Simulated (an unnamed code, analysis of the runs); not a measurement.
# Scatterers in a linear Cu chain, part 5 of 5

Wanted: T(E), conductance and thermopower of the chain with each of a few defects.

unnamed code; DFT PBEsol, plane waves, PAW; relaxation of a chain's period (the session's first sound run).

So far, conductance of the junction (G₀): step 4 (transmission, 13 atoms, spin none) 1.07; step 7 (15 atoms, defect HH set into the chain) 0.667; step 10 (spin polarised, 15 atoms, defect OO set into the chain) 0.479.

## Step 11: Landauer integrals, 15 atoms (run 2)

This step: Landauer integrals over the computed T(E), interpolated linearly between its energies (analysis of the runs above).

This step gave:

| Quantity | Value |
| --- | --- |
| conductance at 300 K, interpolated from T(E) | 0.4790 G₀ |
| thermopower at 300 K | 18.21 μV/K |
| Lorenz number over L0 | 0.9660 |
| spin polarisation of the transmission | -63.76 % |

T(E) held rigid; rough near sharp steps of T(E). Table of conductance at 300 K by shift of the leads' level:

| shift of the leads' level (eV) | conductance at 300 K (G₀) |
| --- | --- |
| -1.65 | 0.591 |
| -1.55 | 0.479 |
| -1.45 | 0.302 |
| -1.40 | 0.327 |
| -1.30 | 0.946 |
| -1.20 | 1.49 |
| -1.10 | 1.45 |
| -1.05 | 1.23 |
| -0.95 | 1.01 |
| -0.85 | 1.32 |
| -0.75 | 1.08 |
| -0.65 | 1.20 |
| -0.60 | 1.39 |
| -0.50 | 1.13 |
| -0.40 | 1.06 |
| -0.30 | 0.732 |
| -0.20 | 0.637 |
| -0.15 | 0.595 |
| -0.05 | 0.535 |
| 0.05 | 0.417 |
| 0.15 | 0.302 |
| 0.20 | 0.254 |
| 0.30 | 0.181 |
| 0.40 | 0.132 |
| 0.50 | 0.0986 |
| 0.60 | 0.0764 |
| 0.65 | 0.0680 |
| 0.75 | 0.0551 |
| 0.85 | 0.0459 |
| 0.95 | 0.0392 |
| 1.05 | 0.0343 |
| 1.10 | 0.0324 |
| 1.20 | 0.0294 |
| 1.30 | 0.0273 |
| 1.40 | 0.0259 |
| 1.45 | 0.0255 |
| 1.55 | 0.0250 |
| 1.65 | 0.0251 |

T(E) held rigid; rough near sharp steps of T(E). The thermopower at 300 K by shift of the leads' level:

| shift of the leads' level (eV) | thermopower at 300 K (μV/K) |
| --- | --- |
| -1.6 | 18.4 |
| -1.4 | -54.2 |
| -1.2 | -19.2 |
| -1.0 | 15.6 |
| -0.8 | 13.2 |
| -0.6 | -0.970 |
| -0.4 | 25.6 |
| -0.2 | 10.1 |
| 0.0 | 18.2 |
| 0.2 | 25.3 |
| 0.4 | 22.4 |
| 0.6 | 17.7 |
| 0.8 | 13.5 |
| 1.0 | 9.74 |
| 1.2 | 6.30 |
| 1.4 | 3.00 |
| 1.6 | -0.326 |

The two levels move by half the bias each and T(E) is held rigid. Table of current from the zero-bias T(E) by bias:

| bias (V) | current from the zero-bias T(E) (μA) |
| --- | --- |
| 0.000 | 0 |
| 0.100 | 3.70 |
| 0.200 | 7.35 |
| 0.300 | 10.9 |
| 0.400 | 14.3 |
| 0.500 | 17.8 |
| 0.600 | 21.3 |
| 0.700 | 24.9 |
| 0.800 | 29.2 |
| 0.900 | 34.1 |
| 1.000 | 39.0 |
| 1.100 | 43.9 |
| 1.200 | 49.3 |
| 1.300 | 54.7 |
| 1.400 | 59.0 |
| 1.500 | 63.0 |
| 1.600 | 67.9 |
| 1.700 | 73.3 |
| 1.800 | 78.2 |
| 1.900 | 82.4 |
| 2.000 | 86.5 |

The thermopower is 18.2 μV/K. The Lorenz ratio is 0.97, where the Wiedemann-Franz law gives 1. Moving the level by up to 0.1 eV either way gives 7.1 to 24 μV/K.

## Step 12: A varied input: output.transmission.reduced_basis = false

This step: DFT PBEsol, plane waves, PAW; transmission of a junction in a chain; changed: output.transmission.reduced_basis = false (unnamed code).

System of this step: linear Cu chain, one atom moved sideways, not relaxed. The cell holds 13 atoms: 13 Cu. Cell: a = 7.500 Å, b = 7.500 Å, c = 29.319 Å, α = 90.0°, β = 90.0°, γ = 90.0°. Regions: held atoms, 8 atoms (8 Cu); free atoms, 5 atoms (5 Cu). Vacuum lies along a and b. The structure's axis is c.

The atoms of the transmission run (one atom moved sideways, not relaxed) are kept and the input is varied, to see whether the result depends on it. The ELF is not written this time.

input.yaml

```yaml
crystal:
  lattice:
    - [7.5, 0.0, 0.0]
    - [0.0, 7.5, 0.0]
    - [0.0, 0.0, 29.318799029]
  atoms:
    - { symbol: Cu, position: [0.5, 0.5, 0.0] }
    - { symbol: Cu, position: [0.5, 0.5, 0.076923077] }
    - { symbol: Cu, position: [0.5, 0.5, 0.153846154] }
    - { symbol: Cu, position: [0.5, 0.5, 0.230769231] }
    - { symbol: Cu, position: [0.5, 0.5, 0.307692308] }
    - { symbol: Cu, position: [0.5, 0.5, 0.384615385] }
    - { symbol: Cu, position: [0.553333333, 0.5, 0.461538462] }
    - { symbol: Cu, position: [0.5, 0.5, 0.538461538] }
    - { symbol: Cu, position: [0.5, 0.5, 0.615384615] }
    - { symbol: Cu, position: [0.5, 0.5, 0.692307692] }
    - { symbol: Cu, position: [0.5, 0.5, 0.769230769] }
    - { symbol: Cu, position: [0.5, 0.5, 0.846153846] }
    - { symbol: Cu, position: [0.5, 0.5, 0.923076923] }
kpoints:
  mp_grid: { grid: [1, 1, 5] }
scf:
  occupations: { method: fermi_dirac, width: 0.05 }
hamiltonian:
  xc: pbesol
output:
  transmission:
    e_range: [-2, 2]
    de: 0.035
    kmesh: [1, 1]
    reduced_basis: false
    leads: [[12, 0]]
  dos: { projected: true, e_range: [-4, 3] }
  write_potential: true
  write_density: true
  volumetric_format: npy
```

Command:

```
$ dft run input.yaml --threads 4 --pin off --max-ram 8192MiB --backend cpu --events-out ev --progress --plain --runs-dir out
```

Numbers of over 12 decimals in the logs are rounded to 6 here.

Log:

```text
[...]
Crystal: 13 atoms, lattice volume = 1649.182 Å³
Basis set: ecut = 420 eV, 32305 PW (Γ)
Bands: 149, of which v1, the nominal top of the filled ones, is band 124 counted from 1 (123 counted from 0)
Symmetry: 4 space group operations
[...]
k-points: 3 of 5
[...]
SCF iter   1: F=—  HF=-85623.109849 eV  |F-HF|=—  |Δ(HF+E_count)|=         —  Δρ=4.43e-3  dr2=2.07e-1  ethr=1.77e-3  ⟨swp⟩=7.0  Hψ=1867  notcnv=0  defer=15
[...]
SCF iter  14: F=-85623.129968 eV  HF=-85623.129968 eV  |F-HF|=1.79e-8  |Δ(HF+E_count)|=   1.40e-7  Δρ=1.21e-6  dr2=2.41e-8  ethr=4.05e-11  ⟨swp⟩=10.0  Hψ=1984  notcnv=0
SCF 1 converged in 14 iterations: F = -85623.129968 eV  dr2 = 2.41e-8
[...]
transmission: 7 of 39 steps passed
transmission: 11 of 39 steps passed
[...]
transmission: 39 of 39 steps passed
[...]
SCF converged after 14 iterations
Free energy (F): -85623.129968 eV
[...]
Internal energy: -85622.939677 eV  (E = F + TS)
E sigma→0 (E₀):  -85623.034823 eV
Entropy (-TS):   -0.190291 eV (-14.638 meV/atom)
Fermi energy:    -3.307869 eV
[...]
--- Band table (eV) ---
  k-point 0: bands = [... 120 lower, -3.4581, -3.4573, -3.3939, -3.3811, -2.7711, -2.7486, -1.2467, -1.2054, ... 21 higher]
  k-point 1: bands = [... 120 lower, -3.4821, -3.4398, -3.3977, -3.3877, -2.9964, -2.4950, -1.5669, -0.8778, ... 21 higher]
  k-point 2: bands = [... 120 lower, -3.4396, -3.4071, -3.4048, -3.3760, -3.2021, -2.2061, -1.8938, -0.5330, ... 21 higher]
--- Transmission ---
  basis      : 497 plane waves across, 39 finite elements along
  points     : 1, standing for a mesh of 1 x 1
[...]
filled         : 42.7 meV over the level at which it is neutral
    channels       : 1.000000e0 a spin
[...]
junction   : crystal 0 to crystal 0, -0.43 to 26.63 Å
    transmission   : 9.973018e-1 a spin
    conductance    : 1.4757e14 S/m² at 300 K (1.4937e14 on every other energy)
[...]
resistance     : 3.0183e-4 Ω µm² beyond half of each lead's own
```

Run time: 4.4 min. Hardware: 4 threads of Intel Xeon Platinum 8488C (Sapphire Rapids), shared host; peak memory 3.6 GiB.

This step gave:

```
energy at zero smearing                                      : -85623.0348 eV
transmission at the energy nearest the Fermi level, one spin : 0.9973
step of the lead's Hamiltonian                               : 0.4 meV
conductance of the junction                                  : 1.071 G₀
```

The transmission, one spin by energy, zero at the Fermi level:

| energy (eV) | transmission, one spin |
| --- | --- |
| -2.000 | 0.995 |
| -1.790 | 1.61 |
| -1.615 | 2.50 |
| -1.405 | 2.91 |
| -1.195 | 2.97 |
| -0.985 | 3.88 |
| -0.810 | 5.90 |
| -0.740 | 5.97 |
| -0.600 | 5.46 |
| -0.390 | 3.81 |
| -0.285 | 3.84 |
| -0.215 | 3.83 |
| -0.005 | 0.997 |
| 0.205 | 0.998 |
| 0.415 | 0.997 |
| 0.590 | 0.997 |
| 0.800 | 0.996 |
| 1.010 | 0.996 |
| 1.185 | 0.996 |
| 1.395 | 0.996 |
| 1.605 | 0.995 |
| 1.815 | 0.995 |

Table of open channels of the lead, one spin by energy, zero at the Fermi level:

| energy (eV) | open channels of the lead, one spin |
| --- | --- |
| -2.000 | 1 |
| -1.895 | 1 |
| -1.790 | 3 |
| -1.685 | 3 |
| -1.615 | 3 |
| -1.510 | 3 |
| -1.405 | 3 |
| -1.300 | 3 |
| -1.195 | 3 |
| -1.090 | 4 |
| -0.985 | 4 |
| -0.915 | 6 |
| -0.810 | 6 |
| -0.705 | 6 |
| -0.600 | 6 |
| -0.495 | 4 |
| -0.390 | 4 |
| -0.285 | 4 |
| -0.215 | 4 |
| -0.110 | 3 |
| -0.005 | 1 |
| 0.100 | 1 |
| 0.205 | 1 |
| 0.310 | 1 |
| 0.415 | 1 |
| 0.485 | 1 |
| 0.590 | 1 |
| 0.695 | 1 |
| 0.800 | 1 |
| 0.905 | 1 |
| 1.010 | 1 |
| 1.115 | 1 |
| 1.185 | 1 |
| 1.290 | 1 |
| 1.395 | 1 |
| 1.500 | 1 |
| 1.605 | 1 |
| 1.710 | 1 |
| 1.815 | 1 |
| 1.885 | 1 |

It took 4.4 min against 50 s for the run it varies, and the conductance is 1.07 G₀ against 1.07 G₀.

The transmission at the energy nearest the Fermi level, one spin, channels at the energy nearest the Fermi level, one spin, step of the lead's Hamiltonian and conductance of the junction stay within 0.2 % plus 0.001 of the run it varies.

## Step 13: What came out

| Item | Value |
| --- | --- |
| conductance of the perfect wire | 1.11 G₀ |
| conductance, one atom moved sideways, not relaxed | 1.07 G₀ |
| thermopower, one atom moved sideways, not relaxed | 32.6 μV/K |
| conductance, HH set into the chain | 0.667 G₀ |
| thermopower, HH set into the chain | 1.77 μV/K |
| conductance, OO set into the chain | 0.479 G₀ |
| thermopower, OO set into the chain | 18.2 μV/K |
| spin polarisation of T at the Fermi level, OO set into the chain | -63.8 % |

The lowest conductance comes with OO set into the chain (0.479 G₀) and the highest with one atom moved sideways, not relaxed (1.07 G₀). With one atom moved sideways, not relaxed, 96 % of the conductance of that run's own lead (1.12 G₀) is left, so it scatters little at the Fermi level. A plain interpolation of the computed T(E) gives 1.12 G₀ for that run; the program's 1.07 G₀ comes from its own average, which also places band edges between the computed energies. With HH set into the chain, 54 % of the conductance of that run's own lead (1.25 G₀) is left, but 60 % of the perfect wire's own run (1.11 G₀): the two leads differ, so the share is not well defined. With OO set into the chain, 44 % of the conductance of that run's own lead (1.08 G₀) is left. Transport is coherent and elastic here: the atoms are frozen, so scattering by vibrations plays no part. In 1 junction run the lead taken from the cell conducts 1.25 G₀ against 1.11 G₀ for the perfect chain's own run, a sign of another magnetic state or a shifted level there. The free region is short: held atoms still bear up to 0.7 eV/Å after a relaxation. No search over magnetic orders was made; another may lie lower. In 1 run the program finds the step of the lead's Hamiltonian too large, so longer leads may change the transmission. One term of the program's error estimate for a conductance, of a junction or of the perfect wire, reaches 40 % in this session. A cell with an odd number of electrons ran without spin; a level of the scatterer near the Fermi level could split if spin were allowed. Conductances of a perfect chain off the multiples of half a G0 come from band edges within the thermal window; the square box also splits pairs of bands that an isolated chain keeps degenerate, which moves such edges. The lead's cell of one atom keeps the chain straight and evenly spaced; a zigzag or dimerised form may lie lower.

[Logs are printed without paths, hosts, clocks, repeated set-up lines and the standing remarks that a program may print on its own settings, such as how far it seeks lower states.]

[Hosts, paths, dates, database ids (printed as entryN), source tags and the programs' standing remarks are cut or masked in the printed files.]
